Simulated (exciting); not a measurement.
# Core excitons at the F K edge of YSF

Aim: the F K absorption edge of YSF with the electron–hole interaction treated explicitly, and what each term of the kernel does.

Method: X-ray absorption, core-level Bethe-Salpeter equation, exchange and statically screened direct term, Tamm-Dancoff, all-electron LAPW+lo LDA, in exciting sodium.

## (1) Set-up

The structure is tetragonal, space group P4/nmm (No. 129). Conventional cell: a = 3.773 Å, b = 3.773 Å, c = 6.827 Å, α = 90.00°, β = 90.00°, γ = 90.00°. Nearest to Y lie 4 F at 2.44 Å and 5 S at 2.81 to 2.86 Å. Nearest to S lie 5 Y at 2.81 to 2.86 Å. F has 4 Y at 2.44 Å nearest. Farther neighbours and most contacts between anions are not listed.

As a file:

```cif
data_structure
_symmetry_space_group_name_H-M 'P 1'
_symmetry_Int_Tables_number 1
_cell_length_a 3.7730
_cell_length_b 3.7730
_cell_length_c 6.8267
_cell_angle_alpha 90.000
_cell_angle_beta 90.000
_cell_angle_gamma 90.000
_cell_volume 97.18
loop_
_atom_site_label
_atom_site_type_symbol
_atom_site_fract_x
_atom_site_fract_y
_atom_site_fract_z
_atom_site_occupancy
Y1 Y 0.50000 0.00000 0.77277 1
Y2 Y 0.00000 0.50000 0.22723 1
S3 S 0.50000 0.00000 0.35443 1
S4 S 0.00000 0.50000 0.64557 1
F5 F 0.50000 0.50000 0.00000 1
F6 F 0.00000 0.00000 0.00000 1
```

Differences between curves are given as r.m.s. difference over r.m.s. height.

## (2) Ground state

The species files are the program's own, with muffin-tin radii set in the input.

Contents of input.xml:

```
<input>
  <title>YSF</title>
  <structure speciespath="." autormt="false" epslat="1.0e-5">
    <crystal>
      <basevect>7.1299083966 0.0000000000 0.0000000000</basevect>
      <basevect>0.0000000000 7.1299083966 0.0000000000</basevect>
      <basevect>0.0000000000 0.0000000000 12.9005311984</basevect>
    </crystal>
    <species speciesfile="Y.xml" rmt="2.464">
      <atom coord="0.5000000000 0.0000000000 0.7727719800"/>
      <atom coord="0.0000000000 0.5000000000 0.2272280200"/>
    </species>
    <species speciesfile="S.xml" rmt="2.300">
      <atom coord="0.5000000000 0.0000000000 0.3544328100"/>
      <atom coord="0.0000000000 0.5000000000 0.6455671900"/>
    </species>
    <species speciesfile="F.xml" rmt="2.013">
      <atom coord="0.5000000000 0.5000000000 0.0000000000"/>
      <atom coord="0.0000000000 0.0000000000 0.0000000000"/>
    </species>
  </structure>
  <groundstate do="fromscratch" xctype="LDA_PW" ngridk="5 5 2" rgkmax="7" gmaxvr="14" nempty="8" swidth="0.001" maxscl="100" epsengy="1e-5"/>
</input>
```

Started as:

```bash
> OMP_NUM_THREADS=1 mpirun -n 2 exciting
```

What it wrote:

```text
EXCITING SODIUM started
********************************************************************************
* Ground-state run starting from atomic densities                              *
********************************************************************************
+ Starting initialization                                                      +
 Lattice vectors (cartesian) :
      7.1299083966      0.0000000000      0.0000000000
      0.0000000000      7.1299083966      0.0000000000
      0.0000000000      0.0000000000     12.9005311984
 Reciprocal lattice vectors (cartesian) :
      0.8812434828      0.0000000000      0.0000000000
      0.0000000000      0.8812434828      0.0000000000
      0.0000000000      0.0000000000      0.4870485727
 Unit cell volume                           :     655.8061630825
 Brillouin zone volume                      :       0.3782370880
 Species :    1 (Y)
     parameters loaded from                 :    Y.xml
     name                                   :    yttrium
     nuclear charge                         :     -39.00000000
     electronic charge                      :      39.00000000
     atomic mass                            :  162065.45020000
     muffin-tin radius                      :       2.46400000
     # of radial points in muffin-tin       :     400
     atomic positions (lattice) :
       1 :   0.00000000  0.00000000  0.00000000
       2 :   0.50000000  0.50000000  0.45445604
 Species :    2 (S)
     parameters loaded from                 :    S.xml
     name                                   :    sulphur
     nuclear charge                         :     -16.00000000
     electronic charge                      :      16.00000000
     atomic mass                            :   58452.74216000
     muffin-tin radius                      :       2.30000000
     # of radial points in muffin-tin       :     300
     atomic positions (lattice) :
       1 :   0.00000000  0.00000000  0.58166083
       2 :   0.50000000  0.50000000  0.87279521
 Species :    3 (F)
     parameters loaded from                 :    F.xml
     name                                   :    fluorine
     nuclear charge                         :      -9.00000000
     electronic charge                      :       9.00000000
     atomic mass                            :   34631.97043000
     muffin-tin radius                      :       2.01300000
     # of radial points in muffin-tin       :     250
     atomic positions (lattice) :
       1 :   0.00000000  0.50000000  0.22722802
       2 :   0.50000000  0.00000000  0.22722802
 Total number of atoms per unit cell        :       6
 Spin treatment                             :    spin-unpolarised
 Number of Bravais lattice symmetries       :      16
 Number of crystal symmetries               :      16
 k-point grid                               :       5    5    2
 Total number of k-points                   :      12
 k-point set is reduced with crystal symmetries
 R^MT_min * |G+k|_max (rgkmax)              :       7.00000000
 Species with R^MT_min                      :       3 (F)
 Maximum |G+k| for APW functions            :       3.47739692
 Maximum |G| for potential and density      :      14.00000000
 G-vector grid sizes                        :      32    32    60
 Total number of G-vectors                  :   30457
 Maximum angular momentum used for
     APW functions                          :       8
     computing H and O matrix elements      :       8
     potential and density                  :       8
     inner part of muffin-tin               :       2
 Total nuclear charge                       :    -128.00000000
 Total electronic charge                    :     128.00000000
 Total core charge                          :      80.00000000
 Total valence charge                       :      48.00000000
 Number of empty states                     :       8
 Total number of valence states             :      33
 Maximum Hamiltonian size                   :     522
 Maximum number of plane-waves              :     478
 Total number of local-orbitals             :      44
 Exchange-correlation type                  :       3
     Perdew-Wang, Phys. Rev. B 45, 13244 (1992)
 Smearing scheme                            :    Gaussian
 Smearing width                             :       0.00100000
 Using multisecant Broyden potential mixing
+ Ending initialization                                                        +
********************************************************************************
* Groundstate module started                                                   *
********************************************************************************
 Output level for this task is set to normal
+ Self-consistent loop started                                                 +
 Density and potential initialised from atomic data
+ SCF iteration number :    1                                                  +
 Total energy                               :     -7756.61768726
 _______________________________________________________________
 Fermi energy                               :         0.21541033
 Kinetic energy                             :      7976.67301489
 Coulomb energy                             :    -15452.46016607
 Exchange energy                            :      -269.84102721
 Correlation energy                         :       -10.98950887
 DOS at Fermi energy (states/Ha/cell)       :         0.00000000
 Electron charges :
     core                                   :        80.00000000
     core leakage                           :         0.00011897
     valence                                :        48.00000000
     interstitial                           :         6.68069378
     charge in muffin-tin spheres :
                  atom     1     Y          :        36.24931350
                  atom     2     Y          :        36.24931350
                  atom     3     S          :        15.16980330
                  atom     4     S          :        15.16980330
                  atom     5     F          :         9.24053631
                  atom     6     F          :         9.24053631
     total charge in muffin-tins            :       121.31930622
     total charge                           :       128.00000000
 Estimated fundamental gap                  :         0.08019039
        valence-band maximum at    1      0.0000  0.0000  0.0000
     conduction-band minimum at    1      0.0000  0.0000  0.0000
[... further iterations ...]
| Convergence targets achieved. Performing final SCF iteration                 +
 Total energy                               :     -7759.10976902
 _______________________________________________________________
 Fermi energy                               :         0.23434447
 Kinetic energy                             :      7972.43960488
 Coulomb energy                             :    -15451.10880855
 Exchange energy                            :      -269.46713166
 Correlation energy                         :       -10.97343369
 DOS at Fermi energy (states/Ha/cell)       :         0.00000000
 Electron charges :
     core                                   :        80.00000000
     core leakage                           :         0.00011873
     valence                                :        48.00000000
     interstitial                           :         7.13389081
     charge in muffin-tin spheres :
                  atom     1     Y          :        36.47041586
                  atom     2     Y          :        36.47041586
                  atom     3     S          :        14.89792111
                  atom     4     S          :        14.89792111
                  atom     5     F          :         9.06471762
                  atom     6     F          :         9.06471762
     total charge in muffin-tins            :       120.86610919
     total charge                           :       128.00000000
 Estimated fundamental gap                  :         0.04291948
        valence-band maximum at    1      0.0000  0.0000  0.0000
     conduction-band minimum at    1      0.0000  0.0000  0.0000
+ Self-consistent loop stopped                                                 +
 STATE.OUT is written
********************************************************************************
* Groundstate module stopped                                                   *
********************************************************************************
 Total time spent (seconds)                 :        99.39
| EXCITING SODIUM stopped                                                      =
```

Wall time 1.7 min (2 MPI ranks of Intel Xeon at 2.50GHz (Skylake/Cascade Lake), shared host).

The mesh shows a gap of 1.17 eV. Core levels (Dirac, from the valence top):

| atom | level | energy (eV) |
| --- | --- | --- |
| F | 1s1/2 | -651.0 |

## (3) A richer basis for the empty states

Each species file gets more local orbitals, built from u and its energy derivative at 0.15 Ha and u at 0.9 Ha.

input.xml is that of step 2.

Contents of SPECIES.xml, added lines:

```
<lo l="L">  <!-- L = 0, 1, 2 -->
  <wf matchingOrder="0" trialEnergy="0.1500" searchE="false"/>
  <wf matchingOrder="1" trialEnergy="0.1500" searchE="false"/>
  <wf matchingOrder="0" trialEnergy="0.9000" searchE="false"/>
</lo>
```

Started as:

```bash
> OMP_NUM_THREADS=1 mpirun -n 2 exciting
```

What it wrote:

```text
EXCITING SODIUM started
********************************************************************************
* Ground-state run starting from atomic densities                              *
********************************************************************************
+ Starting initialization                                                      +
[... lattice and species ...]
 Spin treatment                             :    spin-unpolarised
 Number of Bravais lattice symmetries       :      16
[...]
valence-band maximum at    1      0.0000  0.0000  0.0000
     conduction-band minimum at    1      0.0000  0.0000  0.0000
+ Self-consistent loop stopped                                                 +
 STATE.OUT is written
********************************************************************************
* Groundstate module stopped                                                   *
********************************************************************************
 Total time spent (seconds)                 :       114.41
| EXCITING SODIUM stopped                                                      =
[key lines of the parts left out:]
Total energy                               :     -7759.11167732
Fermi energy                               :         0.23472355
```

It took 1.9 min on 2 MPI ranks.

Against the first ground state the total energy moves by -9 meV an atom and the gap by 0.00 eV.

[end of part 1 of 2]

[Banner, clock and machine lines of the logs are left out without a mark of their own.]

[Logs are printed without paths, hosts, clocks, repeated set-up lines and the standing remarks that a program may print on its own settings, such as how far it seeks lower states.]

[Hosts, paths, dates, database ids (printed as entryN), source tags and the programs' standing remarks are cut or masked in the printed files.]
